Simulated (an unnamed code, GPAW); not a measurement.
# Ballistic transport through a Ag chain with two Mg atoms in line, from relaxation to T(E), part 3 of 4

Wanted: T(E) of a Ag chain with two Mg atoms in line at a relaxed geometry in two programs, beside the unrelaxed structure.

GPAW 26.7.0 and the unnamed code; unnamed-code plane waves; relaxation of the junction with the lead ends held (the session's first sound run).

So far. Step 2 (Relaxing the atoms): The relaxation lowered the energy of the cell by 0.107 eV.

### 3. Plane waves, PBE (continued)

Level of this step: unnamed-code plane waves; Landauer transmission by layers, zero bias (unnamed code).

Electrostatic potential energy in the ca plane at fractional y = 0.486, with atoms of Ag and Mg within 0.2 Å of it. With pseudopotentials it is smooth inside the atoms' cores, unlike the true potential.

Ten even steps from '0' (-40 eV) to '9' (2 eV), each cell a mean:
```
99999999999999999999999999999999999999999999
99999999999999999999999999999999999999999999
99999999999999999999999999999999999999999999
99999999999999999999999999999999999999999999
99999999999999999999999999999999999999999999
99999999999999999999999999999999999999999999
99999999999999999999999999999999999999999999
99999999999999999999999999999999999999999999
99988999999999999888899988888999888889999889
98754689998899998534689876578898865678987557
87310268975468985100378740037898730157873113
86100158841025884000168720016888600027851001
86200158730003785100378730026888610037861001
98532478730004787534688863357898753368874224
99877899863236899888899887778999877788998667
99999999987678999999999988889999988899999999
99999999999999999999999999999999999999999999
99999999999999999999999999999999999999999999
99999999999999999999999999999999999999999999
99999999999999999999999999999999999999999999
99999999999999999999999999999999999999999999
99999999999999999999999999999999999999999999
99999999999999999999999999999999999999999999
99999999999999999999999999999999999999999999
```
Columns run along c (16.0 Å, from fractional 0.25 to 0.62 of the cell; values clipped at the 3rd and 97th percentile), rows up along a (9.0 Å). Atoms in or near the plane, at fractional coordinates: Ag at (0.28, 0.50), Ag at (0.34, 0.46), Ag at (0.40, 0.51), Mg at (0.46, 0.50), Mg at (0.54, 0.50), Ag at (0.60, 0.49).

T at the Fermi level is 0.962 of 1 open channels a spin.

### 4. Double-zeta polarised basis

The script solves lead and junction separately, takes H and S in the orbital basis, and joins semi-infinite leads through their self-energies; the dzp basis is the working standard.

This step: GPAW LCAO, PAW setups; Landauer transmission from Green's functions with principal layers (ASE), zero bias (GPAW 26.7.0).

Contents of run.py:

```python
import json
import numpy as np
from ase import Atoms
from ase.transport.calculators import TransportCalculator
from gpaw import GPAW, FermiDirac
from gpaw.lcao.tools import get_lcao_hamiltonian
from scipy.linalg import eigh

# The junction with lead layers at both ends, along the third cell vector
device = Atoms(
    ['Ag', 'Ag', 'Ag', 'Ag', 'Ag', 'Ag', 'Ag', 'Mg', 'Mg', 'Ag', 'Ag', 'Ag', 'Ag', 'Ag', 'Ag', 'Ag'],
    positions=[
        [4.50000, 4.50000, 1.33000],
        [4.50000, 4.50000, 3.99000],
        [4.50000, 4.50000, 6.65000],
        [4.50000, 4.50000, 9.31000],
        [4.50000, 4.50000, 11.97000],
        [4.10533, 4.37222, 14.63509],
        [4.58266, 4.51508, 17.31872],
        [4.50448, 4.48911, 19.95682],
        [4.48595, 4.49282, 23.11665],
        [4.44308, 4.51795, 25.75452],
        [4.72614, 4.38230, 28.46926],
        [4.50000, 4.50000, 31.15840],
        [4.50000, 4.50000, 33.81840],
        [4.50000, 4.50000, 36.47840],
        [4.50000, 4.50000, 39.13840],
        [4.50000, 4.50000, 41.79840]],
    cell=[[9.0, 0.0, 0.0], [0.0, 9.0, 0.0], [0.0, 0.0, 43.1284]],
    pbc=True)

# One principal layer of the lead: the first 4 atoms of the device
lead = Atoms(
    ['Ag', 'Ag', 'Ag', 'Ag'],
    positions=[
        [4.50000, 4.50000, 1.33000],
        [4.50000, 4.50000, 3.99000],
        [4.50000, 4.50000, 6.65000],
        [4.50000, 4.50000, 9.31000]],
    cell=[[9.0, 0.0, 0.0], [0.0, 9.0, 0.0], [0.0, 0.0, 10.64]],
    pbc=True)

settings = dict(mode='lcao', basis='dzp', xc='PBE', h=0.2,
                occupations=FermiDirac(0.1), maxiter=250,
                mixer=dict(beta=0.1, nmaxold=8, weight=100.0),
                convergence=dict(density=0.0001))
energies = np.arange(-2, 2 + 1e-9, 0.025)
eta = 0.0001
n1, n2 = 1, 1
# k and -k transmit alike, so half of the mesh across the current serves
mesh = [(i, j) for i in range(n1) for j in range(n2) if (i, j) <= (-i % n1, -j % n2)]
weights = np.array([1 if (i, j) == (-i % n1, -j % n2) else 2 for i, j in mesh]) / (n1 * n2)

# [... helper functions left out ...]
fermi_lead = ground_state(lead, (1, 1, 11), 'lead.txt')
fermi_device = ground_state(device, (1, 1, 2), 'device.txt')
# [... loop over the mesh left out, but for ...]
        # Shift the lead onto the potential of the device's first layer
        shift = ((H[:, 0, 0] - H0[:, 0, 0]) / S0[0, 0]).real.mean()
# [...]
kT = 8.617333e-5 * 300
bias = [0.1, 0.2, 0.5, 1.0, 1.5, 2.0]
# [... integrals and printing left out ...]
```

Run with:

```sh
> OMP_NUM_THREADS=1 OPENBLAS_NUM_THREADS=1 python run.py
```

Numbers of over 12 decimals in the logs are rounded to 6 here.

The log of the run:

```text
basis functions: device 416, principal layer 108
Fermi level: lead -3.7843 eV, device -3.4909 eV; lead shifted by -0.0068 eV
largest coupling past the next layer 3.56e-05 eV, largest misfit of the first layer 0.028 eV
  E-E_F (eV)   T (one spin)  [channel counts left out]
    -2.000    2.5021e-03
    -1.975    1.7682e-03
    -1.950    1.2310e-03
    -1.925    8.4158e-04
    -1.900    5.6253e-04
    -1.875    3.6476e-04
    -1.850    2.2554e-04
    -1.825    1.2687e-04
    -1.800    5.2938e-05
    -1.775    4.3946e-07
    -1.750    8.0508e-08
    -1.725   -3.2251e-08
    -1.700   -4.7656e-08
    -1.675   -1.9969e-08
    -1.650    4.1850e-08
    -1.625    3.9701e-07
[...]
1.825    7.6214e-01
     1.850    7.6256e-01
     1.875    7.6300e-01
     1.900    7.6344e-01
     1.925    7.6387e-01
     1.950    7.6427e-01
     1.975    7.6464e-01
     2.000    7.6497e-01
conductance at 300 K: 0.95806 G0 a cell; thermopower 1.007 uV/K
current from the zero-bias T(E) at 0.1 V: 7.4216 uA
current from the zero-bias T(E) at 0.2 V: 14.835 uA
current from the zero-bias T(E) at 0.5 V: 36.946 uA
current from the zero-bias T(E) at 1.0 V: 73.116 uA
current from the zero-bias T(E) at 1.5 V: 108.35 uA
current from the zero-bias T(E) at 2.0 V: 142.55 uA
```

Numbers from this step:

```
conductance                                    : 0.9581 G₀
largest coupling past the next principal layer : 3.56e-5 eV
largest misfit of the first principal layer    : 0.02815 eV
shift that aligns the lead                     : -0.006846 eV
basis functions of the junction                : 416
basis functions of a principal layer           : 108
transmission at the Fermi level (one spin)     : 0.9586
```

One spin. The transmission, zone mean by energy, zero at the Fermi level:

```
energy (eV)  transmission, zone mean
     -2.000                  0.00250
     -1.900                   5.6e-4
     -1.800                   5.3e-5
     -1.700                        0
     -1.600                  1.1e-10
     -1.500                   2.5e-9
     -1.400                   2.7e-9
     -1.300                   2.7e-9
     -1.200                   2.4e-9
     -1.100                   5.8e-7
     -1.000                    0.987
     -0.900                    0.991
     -0.800                    0.995
     -0.700                    0.997
     -0.675                    0.997
     -0.600                    0.996
     -0.500                    0.993
     -0.400                    0.988
     -0.300                    0.983
     -0.200                    0.977
     -0.100                    0.969
      0.000                    0.959
      0.100                    0.943
      0.200                    0.923
      0.300                    0.900
      0.400                    0.875
      0.500                    0.850
      0.600                    0.828
      0.700                    0.808
      0.800                    0.792
      0.900                    0.778
      1.000                    0.767
      1.100                    0.759
      1.200                    0.752
      1.300                    0.747
      1.400                    0.737
      1.500                    0.806
      1.600                    0.763
      1.700                    0.761
      1.800                    0.762
      1.900                    0.763
      2.000                    0.765
```

Not self-consistent under bias; the bias window is split evenly. Current through one cell, from the zero-bias transmission against bias:

```
bias (V)  current through one cell, from the zero-bias transmission (μA)
   0.100                                                            7.42
   0.200                                                            14.8
   0.500                                                            36.9
   1.000                                                            73.1
   1.500                                                             108
   2.000                                                             143
```

Table of transmission of the three most open eigenchannels by energy, zero at the Fermi level:

```
energy (eV)  channel 1  channel 2  channel 3
     -2.000    0.00250     2.6e-7     2.3e-7
     -1.900     5.6e-4     1.6e-7     1.3e-7
     -1.800     5.3e-5     6.4e-8     2.3e-8
     -1.700          0          0          0
     -1.600    1.2e-10          0          0
     -1.500     2.5e-9          0          0
     -1.400     2.7e-9          0          0
     -1.300     2.7e-9          0          0
     -1.200     2.4e-9    1.0e-12          0
     -1.100     5.8e-7     1.9e-9    1.0e-12
     -1.000      0.987    1.3e-10          0
     -0.900      0.991     1.9e-9          0
     -0.800      0.995     2.3e-9          0
     -0.700      0.997     2.5e-9          0
     -0.600      0.996     2.6e-9          0
     -0.500      0.993     2.6e-9          0
     -0.400      0.988     2.6e-9          0
     -0.300      0.983     2.6e-9          0
     -0.200      0.977     2.6e-9          0
     -0.100      0.969     2.6e-9          0
      0.000      0.959     2.6e-9          0
      0.100      0.943     2.6e-9          0
      0.200      0.923     2.6e-9          0
      0.300      0.900     2.5e-9          0
      0.400      0.875     2.5e-9          0
      0.500      0.850     2.5e-9          0
      0.600      0.828     2.5e-9          0
      0.700      0.808     2.4e-9          0
      0.800      0.792     2.4e-9          0
      0.900      0.778     2.3e-9          0
      1.000      0.767     2.3e-9          0
      1.100      0.759     2.2e-9          0
      1.200      0.752     2.2e-9          0
      1.300      0.747     2.1e-9          0
      1.400      0.737     2.1e-9          0
      1.500      0.806     2.0e-9          0
      1.600      0.763     1.9e-9          0
      1.700      0.761     1.9e-9          0
      1.800      0.762     1.8e-9          0
      1.900      0.763     1.7e-9          0
      2.000      0.765     1.6e-9          0
```

At the Fermi level T is 0.959 against 0.962 in plane waves. Couplings past the next layer reach 3.6e-5 eV, small enough to drop; the matrix elements of the cell's first layer differ from the bulk lead's by up to 0.028 eV. That layer keeps its own values in the calculation, and only beyond it is the lead taken as perfect. The Fermi levels of lead and junction count from different zeros of potential, one for each periodic cell; with both set to zero, the small remaining shift is what aligns them. By hand: G = 0.9581 × 77.48 μS = 74.2 μS, a resistance of 13.5 kΩ; at 0.1 V a linear junction would pass 7.42 μA, and the integral over the bias window gives 7.42 μA.

### 5. GPAW, szp: basis = "szp(dzp)"

The second zeta is dropped, the polarisation orbitals stay.

run.py, as its differences from that of step 4:

```diff
@@ -42,3 +42,3 @@
 
-settings = dict(mode='lcao', basis='dzp', xc='PBE', h=0.2,
+settings = dict(mode='lcao', basis='szp(dzp)', xc='PBE', h=0.2,
                 occupations=FermiDirac(0.1), maxiter=250,
```

The log of the run:

```text
basis functions: device 232, principal layer 60
Fermi level: lead -3.7331 eV, device -3.4632 eV; lead shifted by 0.0071 eV
largest coupling past the next layer 3.56e-05 eV, largest misfit of the first layer 0.040 eV
  E-E_F (eV)   T (one spin)  channels
    -2.000    5.9725e-03    3.0000
    -1.975    4.4271e-03    3.0000
    -1.950    3.2274e-03    3.0000
[...]
1.975    7.7412e-01    1.0000
     2.000    7.7429e-01    1.0000
conductance at 300 K: 0.96348 G0 a cell; thermopower 0.9454 uV/K
current from the zero-bias T(E) at 0.1 V: 7.4637 uA
current from the zero-bias T(E) at 0.2 V: 14.919 uA
current from the zero-bias T(E) at 0.5 V: 37.162 uA
current from the zero-bias T(E) at 1.0 V: 73.565 uA
current from the zero-bias T(E) at 1.5 V: 109.03 uA
current from the zero-bias T(E) at 2.0 V: 143.31 uA
```

This step gave:

| Item | Value |
| --- | --- |
| conductance | 0.9635 G₀ |
| largest misfit of the first principal layer | 0.04003 eV |
| shift that aligns the lead | 0.007140 eV |
| basis functions of the junction | 232 |
| basis functions of a principal layer | 60 |
| transmission at the Fermi level (one spin) | 0.9640 |

One spin. Transmission, zone mean against energy, zero at the Fermi level:

energy (eV), transmission, zone mean and a bar from the least value:
```
   -2.000      0.006 
   -1.900      0.002 
   -1.800      0.000 
   -1.700      0.000 
   -1.600      0.000 
   -1.500      0.000 
   -1.400      0.000 
   -1.300      0.000 
   -1.200      0.000 
   -1.100      0.000 
   -1.000      0.980 #############################
   -0.900      0.989 ##############################
   -0.800      0.994 ##############################
   -0.700      0.996 ##############################
   -0.625      0.997 ##############################
   -0.600      0.997 ##############################
   -0.500      0.995 ##############################
   -0.400      0.990 ##############################
   -0.300      0.986 ##############################
   -0.200      0.981 ##############################
   -0.100      0.974 #############################
    0.000      0.964 #############################
    0.100      0.949 #############################
    0.200      0.930 ############################
    0.300      0.908 ###########################
    0.400      0.884 ###########################
    0.500      0.861 ##########################
    0.600      0.839 #########################
    0.700      0.820 #########################
    0.800      0.804 ########################
    0.900      0.790 ########################
    1.000      0.780 #######################
    1.100      0.771 #######################
    1.200      0.765 #######################
    1.300      0.758 #######################
    1.400      0.739 ######################
    1.450      0.931 ############################
    1.500      0.784 ########################
    1.600      0.772 #######################
    1.700      0.771 #######################
    1.800      0.772 #######################
    1.900      0.773 #######################
    2.000      0.774 #######################
```

The conductance, 0.963 G₀, lies 0.6 % above that of the dzp run.

### 6. GPAW, sz: basis = "sz(dzp)"

One function for each valence shell of the setup, as for a first survey of a large system.

run.py, as its differences from that of step 5:

```diff
@@ -42,3 +42,3 @@
 
-settings = dict(mode='lcao', basis='szp(dzp)', xc='PBE', h=0.2,
+settings = dict(mode='lcao', basis='sz(dzp)', xc='PBE', h=0.2,
                 occupations=FermiDirac(0.1), maxiter=250,
```

The log of the run:

```text
basis functions: device 184, principal layer 48
Fermi level: lead -3.7330 eV, device -3.4845 eV; lead shifted by -0.0025 eV
largest coupling past the next layer 3.59e-05 eV, largest misfit of the first layer 0.029 eV
  E-E_F (eV)   T (one spin)  channels
    -2.000    3.0997e-02    3.0000
    -1.975    2.3921e-02    3.0000
    -1.950    1.8728e-02    3.0000
[...]
1.975    7.7352e-01    1.0000
     2.000    7.7344e-01    1.0000
conductance at 300 K: 0.96964 G0 a cell; thermopower 0.8512 uV/K
current from the zero-bias T(E) at 0.1 V: 7.5114 uA
current from the zero-bias T(E) at 0.2 V: 15.015 uA
current from the zero-bias T(E) at 0.5 V: 37.408 uA
current from the zero-bias T(E) at 1.0 V: 74.063 uA
current from the zero-bias T(E) at 1.5 V: 109.71 uA
current from the zero-bias T(E) at 2.0 V: 144.1 uA
```

This step gave:

* conductance: 0.9696 G₀
* largest coupling past the next principal layer: 3.59e-5 eV
* largest misfit of the first principal layer: 0.02876 eV
* shift that aligns the lead: -0.002500 eV
* basis functions of the junction: 184
* basis functions of a principal layer: 48
* transmission at the Fermi level (one spin): 0.9701

The conductance, 0.970 G₀, lies 1.2 % above that of the dzp run.

### 7. RPBE in the dzp basis: xc = "RPBE"

Back in the dzp basis, the functional changes from PBE to RPBE, to set the spread between functionals beside that between bases.

run.py, as its differences from that of step 6:

```diff
@@ -42,3 +42,3 @@
 
-settings = dict(mode='lcao', basis='sz(dzp)', xc='PBE', h=0.2,
+settings = dict(mode='lcao', basis='dzp', xc='RPBE', h=0.2,
                 occupations=FermiDirac(0.1), maxiter=250,
```

The log of the run:

```text
basis functions: device 416, principal layer 108
Fermi level: lead -3.6149 eV, device -3.3350 eV; lead shifted by -0.0057 eV
largest coupling past the next layer 3.60e-05 eV, largest misfit of the first layer 0.027 eV
  E-E_F (eV)   T (one spin)  [channel counts left out]
    -2.000    9.4306e-04
    -1.975    6.1772e-04
    -1.950    3.9018e-04
[...]
1.975    7.4818e-01
     2.000    7.4897e-01
conductance at 300 K: 0.94632 G0 a cell; thermopower 1.201 uV/K
current from the zero-bias T(E) at 0.1 V: 7.3305 uA
current from the zero-bias T(E) at 0.2 V: 14.651 uA
current from the zero-bias T(E) at 0.5 V: 36.473 uA
current from the zero-bias T(E) at 1.0 V: 72.111 uA
current from the zero-bias T(E) at 1.5 V: 106.82 uA
current from the zero-bias T(E) at 2.0 V: 140.59 uA
```

Numbers from this step:

| Property | Result |
| --- | --- |
| conductance | 0.9463 G₀ |
| largest coupling past the next principal layer | 3.60e-5 eV |
| largest misfit of the first principal layer | 0.02726 eV |
| shift that aligns the lead | -0.005715 eV |
| basis functions of the junction | 416 |
| basis functions of a principal layer | 108 |
| transmission at the Fermi level (one spin) | 0.9469 |

The conductance, 0.946 G₀, lies 1.2 % below that of the dzp run.

### 8. The structure as built: geometry = "as built"

The dzp basis with PBE on the structure as first built shows what the relaxation was worth.

run.py, as its differences from that of step 7:

```diff
@@ -17,8 +17,8 @@
         [4.50000, 4.50000, 11.97000],
-        [4.10533, 4.37222, 14.63509],
-        [4.58266, 4.51508, 17.31872],
-        [4.50448, 4.48911, 19.95682],
-        [4.48595, 4.49282, 23.11665],
-        [4.44308, 4.51795, 25.75452],
-        [4.72614, 4.38230, 28.46926],
+        [4.50000, 4.50000, 14.63000],
+        [4.50000, 4.50000, 17.29000],
+        [4.50000, 4.50000, 20.06420],
+        [4.50000, 4.50000, 23.06420],
+        [4.50000, 4.50000, 25.83840],
+        [4.50000, 4.50000, 28.49840],
         [4.50000, 4.50000, 31.15840],
@@ -42,3 +42,3 @@
 
-settings = dict(mode='lcao', basis='dzp', xc='RPBE', h=0.2,
+settings = dict(mode='lcao', basis='dzp', xc='PBE', h=0.2,
                 occupations=FermiDirac(0.1), maxiter=250,
```

The log of the run:

```text
basis functions: device 416, principal layer 108
Fermi level: lead -3.7843 eV, device -3.4939 eV; lead shifted by 0.0003 eV
largest coupling past the next layer 3.56e-05 eV, largest misfit of the first layer 0.032 eV
  E-E_F (eV)   T (one spin)  channels
    -2.000    1.3897e-02    3.0000
    -1.975    1.1904e-02    3.0000
    -1.950    1.0167e-02    3.0000
[...]
1.975    7.0512e-01    1.0000
     2.000    7.0175e-01    1.0000
conductance at 300 K: 0.96394 G0 a cell; thermopower 0.6346 uV/K
current from the zero-bias T(E) at 0.1 V: 7.4677 uA
current from the zero-bias T(E) at 0.2 V: 14.93 uA
current from the zero-bias T(E) at 0.5 V: 37.243 uA
current from the zero-bias T(E) at 1.0 V: 74.043 uA
current from the zero-bias T(E) at 1.5 V: 110.32 uA
current from the zero-bias T(E) at 2.0 V: 145.75 uA
```

Numbers from this step:

| Quantity | Value |
| --- | --- |
| conductance | 0.9639 G₀ |
| largest coupling past the next principal layer | 3.56e-5 eV |
| largest misfit of the first principal layer | 0.03187 eV |
| shift that aligns the lead | 3.03e-4 eV |
| transmission at the Fermi level (one spin) | 0.9642 |

The conductance, 0.964 G₀, lies 0.6 % above that of the dzp run.

### 9. Cost and result by level

Times are wall times on the hardware named with each run. Results by setting:

```
no.       run  conductance (G₀)     time  memory (GiB)
  1    pw PBE            0.9617  2.1 min           5.1
  2       dzp            0.9581        -             -
  3       szp            0.9635        -             -
  4        sz            0.9696        -             -
  5  dzp RPBE            0.9463        -             -
  6   asbuilt            0.9639        -             -
```

[end of part 3 of 4]

[Logs are printed without paths, hosts, clocks, repeated set-up lines and the standing remarks that a program may print on its own settings, such as how far it seeks lower states.]

[Hosts, paths, dates, database ids (printed as entryN), source tags and the programs' standing remarks are cut or masked in the printed files.]
